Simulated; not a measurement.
Records of electronic-structure calculations.

Cu(100) / 4.0 Å vacuum / Rh(100) under bias. The cell holds 26 atoms: 14 Cu and 12 Rh. Its edges and angles: a = 2.556 Å, b = 2.556 Å, c = 64.648 Å, α = 90.0°, β = 90.0°, γ = 90.0°. It derives from Cu and Rh. Regions: left lead, 14 atoms (14 Cu); right lead, 12 atoms (12 Rh). Vacuum lies along c. The calculation used plane-wave DFT, PBEsol, PAW files; density and current solved under bias between two reservoirs (Landauer), atoms on ideal sites; PAW set soft_1 (and 1 further level or step), with cutoff 420 eV, 8×8×1 k-mesh, Fermi-Dirac occupations, smearing width 0.1 eV, left face Cu(100), right face Rh(100), gap 4 A, plane to plane, PAW set soft 1 in one of its runs. The conductance at 0 V is 3.0e14 S/m², the current density at -1.6 V is -4.78e14 A/m² and the current density at -0.8 V is -2.52e14 A/m². The current density at 0.8 V is 2.20e14 A/m² and the current density at 1.6 V is 4.34e14 A/m². The voltage drop at 1.6 V is 1.44 V. It took 1 run, 31 min in all on 4 threads of Arm Neoverse V2, shared host (the runs of this entry). The junction passes 4.3e14 A/m² at 1.6 V and has a conductance of 3.0e14 S/m² at 0 V. With 0.26 G0 per surface cell the junction lies between tunnelling and contact. The program's warnings: xc potential rough in thin density. On every other k-point the current differs by up to 5.4 % (at 0.8 V), a sign, though no proof, that the mesh serves. 1 further run is left out: refused by the program, or repeats without effect or without named leads.

[Hosts, paths, dates, database ids (printed as entryN), source tags and the programs' standing remarks are cut or masked in the printed files.]
